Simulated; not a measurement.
# Lattice dynamics of AlP (model cell, started as NiAs type)

Wanted: phonon frequencies of AlP (model cell, started as NiAs type) and what follows from them.

Method: DFT PBE, scalar-relativistic, plane waves, PAW.

The structure was built from a prototype and need not be the compound's stable phase.

### Step 1. Starting point

Symmetry: P6_3/mmc, No. 194, hexagonal system. Conventional cell: a = 3.409 Å, b = 3.409 Å, c = 5.454 Å, α = 90.00°, β = 90.00°, γ = 120.00°. Al has 6 P at 2.39 Å nearest. Nearest to P lie 6 Al at 2.39 Å. Farther neighbours are not listed.

As a file:

```cif
data_structure
_symmetry_space_group_name_H-M 'P6_3/mmc'
_symmetry_Int_Tables_number 194
_cell_length_a 3.4089
_cell_length_b 3.4089
_cell_length_c 5.4542
_cell_angle_alpha 90.000
_cell_angle_beta 90.000
_cell_angle_gamma 120.000
_cell_volume 54.89
loop_
_atom_site_label
_atom_site_type_symbol
_atom_site_symmetry_multiplicity
_atom_site_Wyckoff_symbol
_atom_site_fract_x
_atom_site_fract_y
_atom_site_fract_z
_atom_site_occupancy
Al1 Al 2 a 0.00000 0.00000 0.00000 1
P1 P 2 c 0.33333 0.66667 0.25000 1
```

### Step 2. Rough relaxation

The start is far from rest, so a relaxation with loose tolerances brings it close first.

File input.yaml:

```yaml
crystal:
  lattice:
    - [3.40889, 0.0, 0.0]
    - [-1.70445, 2.95219, 0.0]
    - [0.0, 0.0, 5.45423]
  atoms:
    - { symbol: Al, position: [0.0, 0.0, 0.0] }
    - { symbol: Al, position: [0.0, 0.0, 0.5] }
    - { symbol: P, position: [0.333333, 0.666667, 0.25] }
    - { symbol: P, position: [0.666667, 0.333333, 0.75] }
kpoints:
  mp_grid: { grid: [6, 6, 4] }
hamiltonian:
  xc: pbe
scf:
  occupations: { method: gaussian, width: 0.1 }
output:
  forces: true
  stress: true
  eigenvalues: true
relax:
  adjacent_minimum: "off"
  f_tol: 0.05
  max_steps: 80
  cell: { stress_tol: 0.5 }
```

Command:

```sh
dft run input.yaml --threads 4 --pin off --max-ram 7168MiB --backend cpu --events-out ev --progress --plain --runs-dir out
```

Numbers of over 12 decimals in the logs are rounded to 6 here.

The log of the run:

```text
[...]
F+E_penalty+E_count = -2587.86508597 eV   max|allowed force component| = 6.476e-17 eV/Å   (the final SCF, on the basis selected at the relaxed cell)
  cell:  # Å, volume = 64.9246 Å³
    - [3.615867, 3.0620235070044574e-6, 0.0]
    - [-1.807936, 3.131431, 0.0]
    - [0.0, 0.0, 5.733945]
  atoms:
    - { symbol: Al, position: [0, 0, 0] }
    - { symbol: Al, position: [0, 0, 0.5] }
    - { symbol: P, position: [0.333333, 0.666667, 0.25] }
    - { symbol: P, position: [0.666667, 0.333333, 0.75] }
[key lines of the parts left out:]
SCF converged after 4 iterations
Free energy (F): -2587.865086 eV
Fermi energy:    8.291670 eV
P = ⅓ Tr σ = 0.1290 GPa (1.290 kbar)
```

Run time: 0.93 s. Hardware: 4 threads of AMD EPYC 9R45, shared host; peak memory 0.4 GiB.

The steps of the relaxation:

```tsv
step	energy less that of the first step (eV)	largest force component (eV/Å)	pressure (GPa)	volume (Å³)
1	0.0000	0.0000	25.13	54.89
2	-0.5957	0.0000	7.28	61.11
3	-0.6729	0.0000	1.32	64.10
4	-0.6777	0.0000	-0.04	64.92
5*	-0.6851	0.0000	0.13	64.92
```

Relaxation steps marked * repeat the geometry before them on a plane-wave basis chosen anew for their cell, so energy and pressure can jump there.

Forces are held to the 24 operations that the run works with; a distortion that breaks them can't arise in this run.

```tsv
conventional cell, symmetrised	before	after	change
a (Å)	3.409	3.616	+6.1 %
b (Å)	3.409	3.616	+6.1 %
c (Å)	5.454	5.734	+5.1 %
volume (Å³/atom)	13.72	16.23	+18.3 %
```

Final coordinates:

```cif
data_structure
_symmetry_space_group_name_H-M 'P 1'
_symmetry_Int_Tables_number 1
_cell_length_a 3.6159
_cell_length_b 3.6159
_cell_length_c 5.7339
_cell_angle_alpha 90.000
_cell_angle_beta 90.000
_cell_angle_gamma 120.000
_cell_volume 64.92
loop_
_atom_site_label
_atom_site_type_symbol
_atom_site_fract_x
_atom_site_fract_y
_atom_site_fract_z
_atom_site_occupancy
Al1 Al 0.00000 0.00000 0.00000 1
Al2 Al 0.00000 0.00000 0.50000 1
P3 P 0.33333 0.66667 0.25000 1
P4 P 0.66667 0.33333 0.75000 1
```

This step gave:

* pressure: 0.1290 GPa
* volume per atom: 16.23 Å³
* gap on the k-mesh: 0 eV

In this step the volume went from 13.72 to 16.23 Å³/atom.

### Step 3. Bringing the structure to rest

Harmonic phonons are second derivatives at a point where the forces vanish, and they are wanted at zero stress, so atoms and cell are relaxed first.

input.yaml, the sections that differ from step 2:

```yaml
crystal:
  lattice:
    - [3.6158672163, 3.062e-06, 0.0]
    - [-1.80793626, 3.131431335, 0.0]
    - [0.0, 0.0, 5.7339454914]
  atoms:
    - { symbol: Al, position: [0.0, 0.0, 0.0] }
    - { symbol: Al, position: [0.0, 0.0, 0.5] }
    - { symbol: P, position: [0.3333333333, 0.6666666667, 0.25] }
    - { symbol: P, position: [0.6666666667, 0.3333333333, 0.75] }
kpoints:
  mp_grid: { grid: [12, 12, 6] }
relax:
  adjacent_minimum: "off"
  f_tol: 0.005
  max_steps: 80
  cell: { stress_tol: 0.05 }
# hamiltonian, scf, output: as in step 2
```

The log of the run:

```text
[...]
Crystal: 4 atoms, lattice volume = 64.925 Å³
Basis set: ecut = 420 eV, 1255 PW (Γ), exchange–correlation on 50×50×80 points (8 copies of the dense FFT grid, shifted against one another)
Bands: 12, of which v1, the nominal top of the filled ones, is band 8 counted from 1 (7 counted from 0)
Symmetry: 24 space group operations
[...]
k-points: 76 of 864
[...]
--- Relaxed structure (4 steps of the walk, 4 accepted, 1 SCFs on fresh bases) ---
[...]
cell:  # Å, volume = 64.9668 Å³
    - [3.600279, 3.0488459360785785e-6, 0]
    - [-1.800142, 3.117932, 0]
    - [0, 0, 5.787465]
  atoms:
    - { symbol: Al, position: [0, 0, 0] }
    - { symbol: Al, position: [0, 0, 0.500000] }
    - { symbol: P, position: [0.333333, 0.666667, 0.250000] }
    - { symbol: P, position: [0.666667, 0.333333, 0.750000] }
[key lines of the parts left out:]
SCF converged after 5 iterations
Free energy (F): -2587.894981 eV
Fermi energy:    8.089888 eV
P = ⅓ Tr σ = 0.0010 GPa (0.010 kbar)
```

Wall time 2.2 s (4 threads); peak memory 0.45 GiB; 7.5 s of CPU time.

Relaxation path:

```tsv
step	energy less that of the first step (eV)	largest force component (eV/Å)	pressure (GPa)	volume (Å³)
1	0.0000	0.0000	0.14	64.92
2	-0.0029	0.0000	-0.01	64.96
3	-0.0032	0.0000	0.00	64.97
4	-0.0032	0.0000	0.00	64.97
5*	-0.0033	0.0000	0.00	64.97
```

Relaxation steps marked * repeat the geometry before them on a plane-wave basis chosen anew for their cell, so energy and pressure can jump there.

Forces are held to the 24 operations that the run works with; a distortion that breaks them can't arise in this run.

```tsv
conventional cell, symmetrised	before	after	change
a (Å)	3.616	3.600	-0.4 %
b (Å)	3.616	3.600	-0.4 %
c (Å)	5.734	5.787	+0.9 %
volume (Å³/atom)	16.23	16.24	+0.1 %
```

The relaxed structure:

```cif
data_structure
_symmetry_space_group_name_H-M 'P 1'
_symmetry_Int_Tables_number 1
_cell_length_a 3.6003
_cell_length_b 3.6003
_cell_length_c 5.7875
_cell_angle_alpha 90.000
_cell_angle_beta 90.000
_cell_angle_gamma 120.000
_cell_volume 64.97
loop_
_atom_site_label
_atom_site_type_symbol
_atom_site_fract_x
_atom_site_fract_y
_atom_site_fract_z
_atom_site_occupancy
Al1 Al 0.00000 0.00000 0.00000 1
Al2 Al 0.00000 0.00000 0.50000 1
P3 P 0.33333 0.66667 0.25000 1
P4 P 0.66667 0.33333 0.75000 1
```

Numbers from this step:

- pressure: 9.68e-4 GPa
- volume per atom: 16.24 Å³

In this step the volume went from 16.23 to 16.24 Å³/atom.

### Step 4. Tight relaxation

Phonons need a cell at rest on their own settings, so the relaxation is repeated with tight tolerances on forces and stress, using the mesh and the filling of the phonon run that follows.

File input.yaml:

```yaml
crystal:
  lattice:
    - [3.6002793382, 3.0488e-06, 0.0]
    - [-1.8001423095, 3.1179318432, 0.0]
    - [0.0, 0.0, 5.7874650696]
  atoms:
    - { symbol: Al, position: [0.0, 0.0, 0.0] }
    - { symbol: Al, position: [0.0, 0.0, 0.5] }
    - { symbol: P, position: [0.3333333333, 0.6666666667, 0.25] }
    - { symbol: P, position: [0.6666666667, 0.3333333333, 0.75] }
kpoints:
  mp_grid: { grid: [12, 12, 6] }
hamiltonian:
  xc: pbe
scf:
  occupations: { method: methfessel_paxton, width: 0.15 }
output:
  forces: true
  stress: true
  eigenvalues: true
relax:
  adjacent_minimum: "off"
  f_tol: 0.001
  max_steps: 60
  cell: { stress_tol: 0.01 }
```

The log of the run:

```text
[...]
Crystal: 4 atoms, lattice volume = 64.967 Å³
Basis set: ecut = 420 eV, 1243 PW (Γ), exchange–correlation on 50×50×80 points (8 copies of the dense FFT grid, shifted against one another)
Bands: 12, of which v1, the nominal top of the filled ones, is band 8 counted from 1 (7 counted from 0)
Symmetry: 24 space group operations
[...]
k-points: 76 of 864
[...]
--- Relaxed structure (3 steps of the walk, 3 accepted, 1 SCFs on fresh bases) ---
[...]
cell:  # Å, volume = 64.9645 Å³
    - [3.599499, 3.0481747254567507e-6, 0]
    - [-1.799752, 3.117256, 0]
    - [0, 0, 5.789768]
  atoms:
    - { symbol: Al, position: [0, 0, 0] }
    - { symbol: Al, position: [0, 0, 0.500000] }
    - { symbol: P, position: [0.333333, 0.666667, 0.250000] }
    - { symbol: P, position: [0.666667, 0.333333, 0.750000] }
[key lines of the parts left out:]
SCF converged after 6 iterations
Free energy (F): -2587.893026 eV
Fermi energy:    8.079169 eV
P = ⅓ Tr σ = -0.0004 GPa (-0.004 kbar)
```

Elapsed: 1.7 s, on 4 threads; peak memory 0.46 GiB.

Little changed from the start: no atom moved by 0.005 Å and no cell edge by 0.1 %.

Numbers from this step:

| Property | Result |
| --- | --- |
| pressure | -4.14e-4 GPa |

The forces vanish by symmetry and the pressure is 0.000 GPa, within the tolerances set. The cell now holds 16.24 Å³/atom.

### Step 5. Linear response at the zone centre

The zone centre comes first: it holds the modes that light can see, as far as symmetry allows. No field response is asked, since the mesh shows no gap.

input.yaml, the sections that differ from step 4:

```yaml
crystal:
  lattice:
    - [3.5994988713, 3.0482e-06, 0.0]
    - [-1.7997520754, 3.1172559393, 0.0]
    - [0.0, 0.0, 5.78976816]
  atoms:
    - { symbol: Al, position: [0.0, 0.0, 0.0] }
    - { symbol: Al, position: [0.0, 0.0, 0.5] }
    - { symbol: P, position: [0.3333333333, 0.6666666667, 0.25] }
    - { symbol: P, position: [0.6666666667, 0.3333333333, 0.75] }
output:
  eigenvalues: true
phonons:
  method: dfpt
# kpoints, hamiltonian, scf: as in step 4
# relax: removed
```

The log of the run:

```text
[...]
Crystal: 4 atoms, lattice volume = 64.964 Å³
Basis set: ecut = 420 eV, 1243 PW (Γ), exchange–correlation on 50×50×80 points (8 copies of the dense FFT grid, shifted against one another)
Bands: 12, of which v1, the nominal top of the filled ones, is band 8 counted from 1 (7 counted from 0)
Symmetry: 24 space group operations
k-points: 242 of 864 (irreducible under 2 space group operations, time reversal used)
[...]
SCF iter   1: F=—  HF=-2587.892504 eV  |F-HF|=—  |Δ(HF+E_count)|=         —  Δρ=1.88e-3  dr2=1.66e-3  ethr=1.77e-3  ⟨swp⟩=6.3  Hψ=21030  notcnv=0
[...]
SCF iter   9: F=-2587.893026 eV  HF=-2587.893026 eV  |F-HF|=1.36e-12  |Δ(HF+E_count)|=  1.05e-11  S|Δr|=    0.00e0  Δρ=1.00e-8  dr2=9.43e-14  ethr=1.00e-12  ⟨swp⟩=6.7  Hψ=16599  notcnv=0
SCF 1 converged in 9 iterations: F = -2587.893026 eV  dr2 = 9.43e-14
[...]
DFPT response loops at Γ: preconditioner auto → Kerker (q_TF=auto, 2.160 Å⁻¹) (partly filled bands, converged f_vac=0.000); β = 1.00, the filter's whole step (`scf.mixing.beta` (0.50) is not read by the response loops under this deck's `scf.mixing.preconditioner`; to damp them name `kerker` or `kerker_dos`, under which they read `scf.mixing.beta`, and type it under 1.00, their step now; both keys bind the ground state too); Broyden in place of MSR1
SCF converged after 9 iterations
[...]
Free energy (F): -2587.893026 eV
[...]
Internal energy: -2587.893713 eV  (E = F + TS)
E sigma→0 (E₀):  -2587.893198 eV
Entropy (-TS):   0.000687 eV (0.172 meV/atom)
Fermi energy:    8.079169 eV
[...]
--- Band table (eV; the first three rows and the last of 242) ---
  k-point 0: bands = [... 4 lower, 7.6405, 7.8916, 7.8916, 8.6436, 10.7950, 11.1099, 13.2504, 13.2994]
  k-point 1: bands = [... 4 lower, 7.6756, 7.7461, 7.8969, 7.8969, 10.9466, 11.1298, 12.9151, 12.9151]
  k-point 2: bands = [... 4 lower, 7.7618, 7.7618, 7.8944, 7.8944, 11.0928, 11.1666, 12.4537, 12.4537]
  k-point 241: bands = [... 4 lower, 3.7530, 3.7530, 7.0720, 7.0720, 10.6821, 10.6821, 12.1623, 12.1623]
--- Phonons (Γ-DFPT): 4 representative perturbations + reference, on 242 of 864 k-points (Σ response iterations 12) ---
  k mesh reduced under 2 symmetry operations, with k and −k counted as one. Each operation leaves every solved perturbation unchanged. A smaller set is not used because it would not reduce the number of displacements times k-points to solve
  ASR residual: 7.021e-5 → 0.000e0 eV/Å²; symmetrization residual: 2.187e-5 eV/Å²
  ASR residual per site (eV/Å²): 7.02e-5 7.02e-5 2.07e-6 2.07e-6
  Γ frequencies (cm⁻¹): 0.00 0.00 0.00 177.62 177.62 220.05 257.14 257.14 308.90 310.81 310.81 421.15
  non-analytic LO–TO correction: not included (Born effective charges unavailable; polar crystals: no LO–TO splitting at Γ)
```

Run time: 8.1 s. Hardware: 4 threads; peak memory 0.99 GiB; 30 s of CPU time.

In the SCF lines HF is the Harris–Foulkes energy and dr2 the Hartree energy of the density residual, in eV; the loop may stop once dr2 is under the threshold and the program's other checks hold. Hψ counts applications of the Hamiltonian.

This step gave:

- sum-rule residual before enforcement: 7.02e-5 eV/Å²
- point group: 6/mmm
- highest optical mode at the zone centre (no LO-TO term): 421.1 cm⁻¹
- lowest optical zone-centre mode: 177.6 cm⁻¹

Patterns of degenerate modes are one choice out of their space. The modes at Γ (shares of kinetic energy by element, %):

```tsv
mode	frequency (cm⁻¹)	symmetry	Al %	P %
1	0.0	acoustic	47	53
2	0.0	acoustic	47	53
3	0.0	acoustic	47	53
4	177.6	E2u	100	0
5	177.6	E2u	100	0
6	220.1	A2u	53	47
7	257.1	E2g	0	100
8	257.1	E2g	0	100
9	308.9	B1g	0	100
10	310.8	E1u	53	47
11	310.8	E1u	53	47
12	421.1	B2u	100	0
```

Displacements in mode 4 (177.6 cm⁻¹), the largest set to 1:
```
Al1 -0.21 -1.00  0.00
Al2  0.21  1.00  0.00
P3   0.00  0.00  0.00
P4   0.00  0.00  0.00
```

Displacements in mode 9 (308.9 cm⁻¹), the largest set to 1:
```
Al1  0.00  0.00  0.00
Al2  0.00  0.00  0.00
P3   0.00  0.00  1.00
P4   0.00  0.00 -1.00
```

Before it was imposed, the acoustic sum rule was missed by 7.0e-5 eV/Å². Small misses are needed for a sound result but don't prove that mesh and cutoff are converged. The lowest optical mode is real, 178 cm⁻¹.

(Part 1 of 2 ends here.)

[Logs are printed without paths, hosts, clocks, repeated set-up lines and the standing remarks that a program may print on its own settings, such as how far it seeks lower states.]

[Hosts, paths, dates, database ids (printed as entryN), source tags and the programs' standing remarks are cut or masked in the printed files.]
